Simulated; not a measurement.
# Molecular dynamics of TiO2(110) slab (48 atoms), part 2 of 2

Wanted: a short trajectory of TiO2(110) slab (48 atoms) with its pair distributions.

Kohn-Sham DFT, LDA, PAW (set soft_2), plane waves.

The cell: 16 Ti and 32 O. The cell is under 6 Å thick along one periodic direction.

So far. Step 3 (Dynamics started at 300 K): Over the second half of 128 fs the temperature averages 545 K, falling from about 608 to 438 K (means over the first and last quarter of that half). The conserved energy stays within 0.17 meV/atom, peak to peak. From first frame to last Ti has the largest mean square displacement, 0.17 Å² at the end; the farthest move is 0.51 Å. The mean temperature of 545 K lies well off the 300 K of the input, so the thermostat hasn't yet brought the run to equilibrium.

### 4. Local order late in the run

The g(r) is a mean over the second half; what follows it is taken at the last frame.

Bonds before and after, by the cutoffs listed below:

| pair | bonds before | bonds after | mean before (Å) | mean after (Å) | spread before (Å) | spread after (Å) |
| --- | --- | --- | --- | --- | --- | --- |
| O-Ti | 92 | 92 | 1.957 | 1.974 | 0.035 | 0.157 |

Mean of 14 frames; normalised to the volume that the atoms fill. g(r), total and by pair (bins of 0.1 Å):

| r (Å) | total | O-O | O-Ti | Ti-Ti |
| --- | --- | --- | --- | --- |
| 1.55 | 0.00 | 0.00 | 0.00 | 0.00 |
| 1.65 | 0.14 | 0.00 | 0.30 | 0.00 |
| 1.75 | 1.45 | 0.00 | 3.27 | 0.00 |
| 1.85 | 2.36 | 0.00 | 5.31 | 0.00 |
| 1.95 | 2.01 | 0.00 | 4.53 | 0.00 |
| 2.05 | 1.54 | 0.00 | 3.46 | 0.00 |
| 2.15 | 0.95 | 0.00 | 2.14 | 0.00 |
| 2.25 | 0.53 | 0.04 | 1.16 | 0.00 |
| 2.35 | 0.23 | 0.21 | 0.31 | 0.00 |
| 2.45 | 0.29 | 0.61 | 0.04 | 0.00 |
| 2.55 | 0.50 | 1.13 | 0.00 | 0.00 |
| 2.65 | 1.23 | 2.76 | 0.00 | 0.00 |
| 2.75 | 1.87 | 4.20 | 0.00 | 0.00 |
| 2.85 | 1.58 | 3.55 | 0.00 | 0.00 |
| 2.95 | 2.23 | 3.64 | 0.00 | 5.50 |
| 3.05 | 0.79 | 1.50 | 0.10 | 0.72 |
| 3.15 | 0.29 | 0.35 | 0.29 | 0.00 |
| 3.25 | 0.46 | 0.31 | 0.69 | 0.12 |
| 3.35 | 0.79 | 0.34 | 1.22 | 0.91 |
| 3.45 | 0.93 | 0.31 | 1.27 | 2.04 |
| 3.55 | 1.11 | 0.24 | 1.22 | 4.18 |
| 3.65 | 1.25 | 0.17 | 1.44 | 4.82 |
| 3.75 | 1.12 | 0.38 | 1.71 | 1.76 |
| 3.85 | 0.84 | 0.73 | 0.99 | 0.71 |
| 3.95 | 0.70 | 0.71 | 0.74 | 0.48 |
| 4.05 | 0.49 | 0.48 | 0.56 | 0.21 |
| 4.15 | 0.47 | 0.23 | 0.71 | 0.42 |
| 4.25 | 0.66 | 0.29 | 1.09 | 0.45 |
| 4.35 | 0.91 | 0.54 | 1.34 | 0.61 |
| 4.45 | 0.99 | 0.68 | 1.48 | 0.27 |
| 4.55 | 1.18 | 0.84 | 1.80 | 0.04 |
| 4.65 | 1.17 | 0.93 | 1.69 | 0.02 |
| 4.75 | 1.18 | 1.16 | 1.47 | 0.09 |
| 4.85 | 1.21 | 1.97 | 0.63 | 0.52 |
| 4.95 | 1.23 | 2.20 | 0.31 | 1.01 |
| 5.05 | 1.04 | 1.97 | 0.14 | 0.94 |
| 5.15 | 0.80 | 1.27 | 0.25 | 1.10 |
| 5.25 | 0.64 | 0.66 | 0.55 | 0.93 |
| 5.35 | 0.75 | 0.54 | 0.89 | 1.01 |
| 5.45 | 1.01 | 0.81 | 0.97 | 1.97 |
| 5.55 | 1.08 | 0.89 | 1.13 | 1.60 |
| 5.65 | 0.93 | 0.79 | 0.84 | 1.89 |
| 5.75 | 0.69 | 0.65 | 0.65 | 1.00 |
| 5.85 | 0.54 | 0.47 | 0.64 | 0.43 |

Bonds by pair of elements; cutoffs follow the first minimum of g(r), held within bounds set by covalent radii, and pairs that aren't listed don't count as bonded:

```
pair A-B  cutoff (Å)  bonds  mean length (Å)  spread (Å)  shortest (Å)  B about A  A about B
    O-Ti        2.73     92             1.97       0.157          1.73       2.88       5.75
```

How many atoms have how many bonded neighbours:

| element | mean | 2 | 3 | 5 | 6 |
| --- | --- | --- | --- | --- | --- |
| O | 2.88 | 4 | 28 | 0 | 0 |
| Ti | 5.75 | 0 | 0 | 4 | 12 |

Bond angles, per cent of each kind in bins of 5°:

```csv
angle (°),O-Ti-O,Ti-O-Ti
70–75,5.0,0.0
75–80,14.1,0.0
80–85,5.5,0.0
85–90,12.3,0.0
90–95,17.7,14.8
95–100,6.8,9.1
100–105,12.7,8.0
105–110,4.1,0.0
110–115,1.4,4.5
115–120,0.5,10.2
120–125,0.0,9.1
125–130,0.0,9.1
130–135,0.0,13.6
135–140,0.0,10.2
140–145,0.0,3.4
145–150,0.9,8.0
150–155,2.7,0.0
155–160,3.2,0.0
160–165,5.9,0.0
165–170,3.6,0.0
170–175,1.4,0.0
175–180,2.3,0.0
```

Bond angles (no mean is given where the spread exceeds 20°):

```
  angle  count  mean (°)  spread (°)
 O-Ti-O    220         -           -
Ti-O-Ti     88       119        18.1
```

Bond length by coordination (bonds to H left out):

| element | coordination | atoms | mean bond length (Å) |
| --- | --- | --- | --- |
| O | 2 | 4 | 1.79 |
| O | 3 | 28 | 1.99 |
| Ti | 5 | 4 | 1.94 |
| Ti | 6 | 12 | 1.99 |

With the cutoffs above, 88 % of O atoms have 3 and 75 % of Ti atoms have 6 bonded neighbours. Bonds at O atoms with 2 neighbours average 1.79 Å, against 1.99 Å at those with 3.

### 5. Single point at the last frame

The last frame is solved once more, with the analyses that the dynamics left out.

input.yaml

```yaml
crystal:
  lattice:
    - [5.918, 0.0, 0.0]
    - [0.0, 6.4969, 0.0]
    - [0.0, 0.0, 24.27914]
  atoms:
    - { symbol: Ti, position: [0.00112, 0.0327, 0.31252] }
    - { symbol: Ti, position: [0.24679, 0.49799, 0.28256] }
    - { symbol: O, position: [0.00416, 0.50887, 0.24225] }
    - { symbol: O, position: [0.99678, 0.50423, 0.34326] }
    [... 38 atom lines left out ...]
    - { symbol: Ti, position: [0.49873, 0.48146, 0.68673] }
    - { symbol: Ti, position: [0.74347, 0.98219, 0.71504] }
    - { symbol: O, position: [0.49919, 0.99968, 0.66063] }
    - { symbol: O, position: [0.50815, 0.99866, 0.75862] }
    - { symbol: O, position: [0.74615, 0.32119, 0.70194] }
    - { symbol: O, position: [0.74559, 0.69924, 0.70064] }
kpoints:
  mp_grid: { grid: [2, 2, 1] }
hamiltonian:
  xc: lda
scf:
  occupations: { method: fixed }
output:
  forces: true
  populations: true
  dos:
    method: { smearing: { sigma: 0.08 } }
    de: 0.1
    projected: { site_lists: { O: [O], Ti: [Ti] } }
  eigenvalues: true
  write_density: true
  write_potential: true
  volumetric_format: npy
```

Started as:

```sh
dft run input.yaml --threads 4 --pin off --max-ram 8192MiB --backend cpu --events-out ev --progress --plain --runs-dir out
```

Numbers of over 12 decimals in the logs are rounded to 6 here.

What it wrote:

```text
[...]
Crystal: 48 atoms, lattice volume = 933.500 Å³
Basis set: ecut = 420 eV, 18227 PW (Γ)
Bands: 240, of which v1, the nominal top of the filled ones, is band 192 counted from 1 (191 counted from 0)
Symmetry: 1 space group operations
[...]
k-points: 4
[...]
SCF iter   1: F=—  HF=-57035.214374 eV  |F-HF|=—  |Δ(HF+E_count)|=         —  Δρ=1.56e-2  dr2=2.30e0  ethr=1.77e-3  ⟨swp⟩=4.2  Hψ=3439  notcnv=0  defer=180
[...]
SCF iter  13: F=-57034.757887 eV  HF=-57034.757887 eV  |F-HF|=3.81e-9  |Δ(HF+E_count)|=   2.65e-9  Δρ=1.04e-6  dr2=1.24e-8  ethr=2.60e-11  ⟨swp⟩=9.0  Hψ=6099  notcnv=0
SCF 1 converged in 13 iterations: F = -57034.757887 eV  dr2 = 1.24e-8
[...]
WARN: The output density's exchange-correlation potential varies sharply where the density is thin. Do not read a vacuum level from v_tot or v_xc, or from such a field of the output density. On a cell that repeats whose density bears no net charge and no dipole along the vacuum's axis use v_es (v_loc + v_h of the components); [...]
SCF converged after 13 iterations
Free energy (F): -57034.757887 eV
[...]
Internal energy: -57034.757887 eV  (E = F + TS)
E sigma→0 (E₀):  -57034.757887 eV
Fermi energy:    1.530987 eV
[...]
--- Forces (eV/Å), atoms counted from 1 ---
  atom   1  Ti    -0.34217100    -0.02241566    -1.16272967
  atom   2  Ti     0.31518847     0.42860401     2.36250799
  atom   3  O     -1.02740727    -0.12176535    -1.36323241
  atom   4  O      0.06334118    -0.52656957     1.42377780
  atom   5  O      0.07737109     1.44127045     0.29563636
  atom   6  O     -0.14255603    -0.40216370    -1.16579131
  atom   7  Ti     2.10585505     0.23020004    -1.20783504
  atom   8  Ti     1.12540770     0.02339739    -0.74643977
  atom   9  O      0.76764658    -0.18425173     1.50272328
  atom  10  O     -0.40061268     0.11278374    -0.18192686
  atom  11  O     -1.07981004    -0.32324077     0.31705155
  atom  12  O     -1.18260631     0.47710103     0.89200067
  atom  13  Ti    -1.62229106    -1.30642988     0.17001197
  atom  14  Ti    -0.14028270     0.66140878    -1.29288919
[...]
atom  47  O      0.35807991     0.33985264    -0.09153955
  atom  48  O     -0.18869136    -1.11896881    -0.20363427
  max |Σ_I F_I| component: 8.90e-4 eV/Å
--- Band table (eV) ---
[...]
--- Löwdin populations: 48 sites ---
  site symbol       q [e]
     0     Ti     10.7074
     1     Ti     10.7249
     2      O      6.5025
[...]
47      O      6.6248
  spilling = 0.003615 (of n_electrons = 384.000000)
```

It took 41 s on 4 threads of Arm Neoverse V2, shared host; peak memory 3.9 GiB.

The program notes that the exchange-correlation potential is rough where the density is thin.

Read from the output:

```
free energy                                      : -57034.7579 eV
free energy per atom                             : -1188.2241 eV/atom
SCF cycles                                       : 13
r.m.s. force component                           : 0.9171 eV/Å
longest force                                    : 3.362 eV/Å
Fermi energy                                     : 1.531 eV
gap (highest filled to lowest empty level) : 1.463 eV
potential in mid-vacuum, over the Fermi level    : 7.253 eV
potential 4.5 Å over the upper face              : 7.243 eV
potential 4.5 Å under the lower face             : 7.261 eV
spilling of the projection                       : 0.003615
```

Neighbours are counted within 2.73 Å (O-Ti), the cutoffs taken from the dynamics.

Length of the force by element and coordination:

```csv
element,coordination,atoms,mean length of the force (eV/Å),spread,least,most
O,all,32,1.28,0.511,0.323,2.38
O,2,4,1.24,0.397,0.618,1.71
O,3,28,1.29,0.525,0.323,2.38
Ti,all,16,1.81,0.706,0.925,3.36
Ti,5,4,1.77,0.943,0.962,3.36
Ti,6,12,1.82,0.606,0.925,2.85
```

Löwdin charges by element and coordination (they lack the spilled electrons, 0.029 e an atom on average):

```csv
element,coordination,atoms,mean charge (e),spread,least,most
O,all,32,-0.598,0.0441,-0.667,-0.502
O,2,4,-0.510,0.008,-0.523,-0.502
O,3,28,-0.611,0.0306,-0.667,-0.546
Ti,all,16,1.28,0.0273,1.24,1.33
Ti,5,4,1.31,0.0131,1.29,1.33
Ti,6,12,1.27,0.0234,1.24,1.30
```

Density of states as counts of states in windows of 0.5 eV (from the Fermi level), total and the larger projections:

| from (eV) | to (eV) | total | O p | Ti d |
| --- | --- | --- | --- | --- |
| -10 | -6.5 | 0.0 | 0.0 | 0.0 |
| -6.5 | -6 | 1.2 | 0.8 | 0.3 |
| -6 | -5.5 | 6.2 | 4.3 | 1.5 |
| -5.5 | -5 | 13.3 | 9.5 | 3.1 |
| -5 | -4.5 | 21.2 | 15.0 | 5.3 |
| -4.5 | -4 | 21.2 | 15.0 | 5.3 |
| -4 | -3.5 | 15.5 | 11.4 | 3.4 |
| -3.5 | -3 | 20.8 | 16.3 | 3.5 |
| -3 | -2.5 | 21.3 | 17.4 | 3.0 |
| -2.5 | -2 | 21.1 | 17.7 | 2.8 |
| -2 | -1.5 | 21.8 | 18.7 | 2.6 |
| -1.5 | -1 | 19.4 | 17.3 | 1.6 |
| -1 | -0.5 | 6.6 | 6.2 | 0.4 |
| -0.5 | 0 | 2.2 | 2.0 | 0.1 |
| 0 | 0.5 | 0.3 | 0.3 | 0.0 |
| 0.5 | 1 | 0.0 | 0.0 | 0.0 |
| 1 | 1.5 | 0.8 | 0.1 | 0.7 |
| 1.5 | 2 | 8.7 | 0.7 | 7.8 |
| 2 | 2.5 | 16.1 | 1.8 | 13.9 |
| 2.5 | 3 | 15.9 | 2.2 | 13.3 |

The curve was stored every 0.10 eV, coarse against its broadening of 0.08 eV, so these counts are rough.

With fixed occupations the program's Fermi level is the highest filled level; weight inside the gap is the broadening of levels at its edges.

Between -26 and -10 eV lie 64 more states.

The stored curve holds about 256 of the 384 electrons; the rest, give or take the few that broadening carries across the Fermi level, lie in deeper levels below its range.

The levels nearest the highest filled one (over half full), pooled over k-points and spins:

```csv
level less the highest filled one (eV),occupation
-0.563,2
-0.473,2
-0.469,2
-0.389,2
-0.281,2
0,2
1.46,0
1.48,0
1.51,0
1.57,0
1.58,0
1.60,0
```

Planar average of the electrostatic potential energy along the normal, with the Fermi level as zero, after a running mean with a triangular window 4 Å wide at its base:

```csv
height (Å),potential energy (eV)
0.0,7.25
0.7,7.26
1.3,7.26
2.0,7.26
2.7,7.26
3.5,7.18
4.2,6.66
4.9,5.26
5.5,2.38
6.2,-1.22
6.9,-4.02
7.6,-4.53
8.2,-3.38
8.9,-2.97
9.7,-4.19
10.4,-5.27
11.1,-4.34
11.7,-2.80
12.4,-2.68
13.1,-4.13
13.8,-5.63
14.4,-5.14
15.2,-3.87
15.9,-3.98
16.6,-4.94
17.3,-4.70
17.9,-2.04
18.6,1.59
19.3,4.76
20.0,6.41
20.6,7.08
21.4,7.23
22.1,7.24
22.8,7.24
23.5,7.25
24.1,7.25
```

Electrostatic potential energy in the ca plane at fractional y = 0.004, with atoms of Ti and O within 0.2 Å of it. With pseudopotentials it is smooth inside the atoms' cores, unlike the true potential.

Values in eV, 9 rows by 16 columns, each cell a mean:
```
  9   9   8   8   4 -21 -24 -26 -10  -6 -26  -2 -23  -6 -18  -4
  9   9   9   8   7   0  -2   3 -11 -21   1   5   0   4   1 -29
  9   9   9   8   7   2   0   4 -22 -35  -1   4  -9   0  -1 -34
  9   9   8   8   5 -17 -23  -7 -14 -22 -11  -5 -35 -15 -17 -11
  9   9   8   8   4 -26 -32 -31 -15  -8 -35  -6 -34 -18 -36  -1
  9   9   8   8   6 -10 -14 -10  -8  -9  -9   3  -8   0  -6 -15
  9   9   8   8   7   3   2   4 -20 -31   1   5   0   4   1 -33
  9   9   8   8   6  -6  -8   2 -20 -31  -1  -1 -25  -5  -5 -22
  9   9   8   8   3 -25 -28 -25 -13 -13 -28  -9 -37 -20 -35  -1
```
Columns run along c (16.0 Å, from fractional 0.07 to 0.73 of the cell; values clipped at the 3rd and 97th percentile), rows up along a (5.9 Å). Atoms in or near the plane, at fractional coordinates: Ti at (0.31, 0.00), Ti at (0.44, 0.21), O at (0.38, 0.98), O at (0.49, 0.99), Ti at (0.58, 0.04), Ti at (0.72, 0.25), O at (0.66, 0.02), Ti at (0.31, 0.50), Ti at (0.44, 0.71), O at (0.39, 0.48), O at (0.49, 0.48), Ti at (0.59, 0.54), Ti at (0.72, 0.74), O at (0.66, 0.50).

Valence density in the ca plane at fractional y = 0.004, with atoms of Ti and O within 0.2 Å of it. It is the smooth field of the valence electrons, not physical close to the nuclei.

Ten even steps from '0' (0.0 e/Å³) to '9' (9.5 e/Å³), each cell a mean:
```
00000000000000000002673126620001463000342002
00000000000000000000121012210000121000000000
00000000000000000000000000000110000000000000
00000000000000000000000000003773000000000000
00000000000000000000000000004994000000000000
00000000000000000000010000002662000000232000
00000000000000000001453001210111221001696102
00000000000000000002796125620001563001797214
00000000000000000001685125630001463000242013
00000000000000000000121002210000121000000000
00000000000000000000000000000110000000000000
00000000000000000000000000003762000000000000
00000000000000000000000000004994000000000000
00000000000000000000010000002662000000232000
00000000000000000001452001210111221002795113
00000000000000000002795125520001563002796114
```
Columns run along c (16.0 Å, from fractional 0.00 to 0.66 of the cell), rows up along a (5.9 Å). Atoms in or near the plane, at fractional coordinates: Ti at (0.31, 0.00), Ti at (0.44, 0.21), O at (0.38, 0.98), O at (0.49, 0.99), Ti at (0.58, 0.04), O at (0.66, 0.02), Ti at (0.31, 0.50), Ti at (0.44, 0.71), O at (0.39, 0.48), O at (0.49, 0.48), Ti at (0.59, 0.54).

Mean Löwdin charges: O -0.60, Ti +1.28 e (they miss 0.36 % of the electrons, so they add up to more than the cell's charge). The largest share in the top eV of filled states is O p (94 % of the projected weight), and in the lowest eV of empty states Ti d (88 % of the projected weight). The potential stands 7.24 eV above the highest filled level over the upper face and 7.26 eV under the lower one, a reading of the ionisation potential at this level on the run's k-points.

A closer look about O22, which has 2 bonded neighbours where the commonest count for O is 3: 10 atoms, nearest first, numbered in the order of the input, with positions taken from that point.

| atom | x | y | z | distance (Å) | bonds | Löwdin charge (e) | Fx | Fy | Fz (eV/Å) |
| --- | --- | --- | --- | --- | --- | --- | --- | --- | --- |
| O22 | 0.00 | 0.00 | 0.00 | 0.00 | 2 | -0.52 | -0.05 | 0.11 | 0.60 |
| Ti20 | 1.48 | -0.04 | -0.97 | 1.78 | 6 | 1.28 | -0.27 | 0.70 | -0.78 |
| Ti44 | -1.49 | -0.04 | -1.06 | 1.83 | 6 | 1.26 | 0.93 | 1.24 | -0.12 |
| O21 | 0.13 | 0.12 | -2.43 | 2.43 | 3 | -0.66 | -0.47 | 0.25 | -1.68 |
| O48 | -1.48 | -1.88 | -1.41 | 2.78 | 3 | -0.62 | -0.19 | -1.12 | -0.20 |
| O24 | 1.48 | -1.84 | -1.46 | 2.78 | 3 | -0.64 | -0.07 | -1.18 | 0.13 |
| O46 | -2.88 | 0.07 | -0.01 | 2.88 | 2 | -0.51 | -0.51 | 0.09 | 1.11 |
| O47 | -1.48 | 2.16 | -1.38 | 2.96 | 3 | -0.62 | 0.36 | 0.34 | -0.09 |
| O23 | 1.45 | 2.25 | -1.30 | 2.98 | 3 | -0.63 | 0.24 | -0.08 | -0.28 |
| O46 | 3.03 | 0.07 | -0.01 | 3.04 | 2 | -0.51 | -0.51 | 0.09 | 1.11 |

The column of bonds counts only the pairs O-Ti within 2.73 Å; other neighbours, such as metal atoms beside each other in a compound, aren't counted, and periodic images can show an atom twice.

### 6. What came out

| Property | Result |
| --- | --- |
| mean temperature, second half | 545.1 K |
| temperature swing, second half | 67.2 K |
| slope of the conserved energy against time, by least squares | -0.5481 meV/atom/ps |
| free energy per atom | -1188.2241 eV/atom |
| r.m.s. force component | 0.9171 eV/Å |
| gap (highest filled to lowest empty level) | 1.463 eV |
| potential in mid-vacuum, over the Fermi level | 7.253 eV |
| wall time of the 3 DFT runs | 14 min |

Over the second half of 128 fs the temperature averages 545 K, falling from about 608 to 438 K (means over the first and last quarter of that half). The conserved energy stays within 0.17 meV/atom, peak to peak. The mean temperature of 545 K lies well off the 300 K of the input, so the thermostat hasn't yet brought the run to equilibrium. The run spans 0.13 ps, too short for its means to be equilibrium values. With the cutoffs above, 88 % of O atoms have 3 and 75 % of Ti atoms have 6 bonded neighbours. The highest filled and lowest empty levels differ by 1.46 eV on the run's k-points; the mesh holds the band edges only if they fold onto it, so the gap at this level can be narrower or closed, and states at the surface or the caps may set it. The potential stands 7.24 eV above the highest filled level over the upper face and 7.26 eV under the lower one, a reading of the ionisation potential at this level on the run's k-points.

**Limits.** The dynamics ran on a 2×1×1 mesh and the single point on 2×2×1, so their forces and energies differ by that too.

[Logs are printed without paths, hosts, clocks, repeated set-up lines and the standing remarks that a program may print on its own settings, such as how far it seeks lower states.]

[Hosts, paths, dates, database ids (printed as entryN), source tags and the programs' standing remarks are cut or masked in the printed files.]
